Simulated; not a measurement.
Computed results, one entry a study.

```xyz
5
Lattice="4.061 0.000 0.000 0.000 4.061 0.000 0.000 0.000 4.061" Properties=species:S:1:pos:R:3 pbc="T T T" subject="A hypothetical structure for CuH3Pb" method="DFT, PBEsol, plane-wave PAW, default files, scalar-relativistic, ferromagnetic start, cell and ions relaxed at zero pressure" program="unnamed code" settings="cutoff 420 eV, 8×8×8 k-mesh, Fermi-Dirac occupations, smearing width 0.05 eV, collinear spin, starting moments 0 0.6 0 0 0 μB" cost="1 run, 11 s in all on 4 threads of Intel Xeon Platinum 8488C (Sapphire Rapids), shared host (the runs of this entry)" notes="The program’s warnings: seeded moment not kept. Spin-orbit coupling is left out, which can matter for elements this heavy." space_group_relaxed="Pm-3m" conventional_cell="a = 4.061, b = 4.061, c = 4.061 Å; α = 90.0°, β = 90.0°, γ = 90.0°" volume_per_atom="13.40 Å³ (guess 8.77)" total_moment="0.00 μB in the cell of 5 atoms"
Pb    2.031    2.031    2.031
Cu    0.000    0.000    0.000
H     2.031    2.031    0.000
H     0.000    2.031    2.031
H     2.031    0.000    2.031
```

[Logs are printed without paths, hosts, clocks, repeated set-up lines and the standing remarks that a program may print on its own settings, such as how far it seeks lower states.]

[Hosts, paths, dates, database ids (printed as entryN), source tags and the programs' standing remarks are cut or masked in the printed files.]
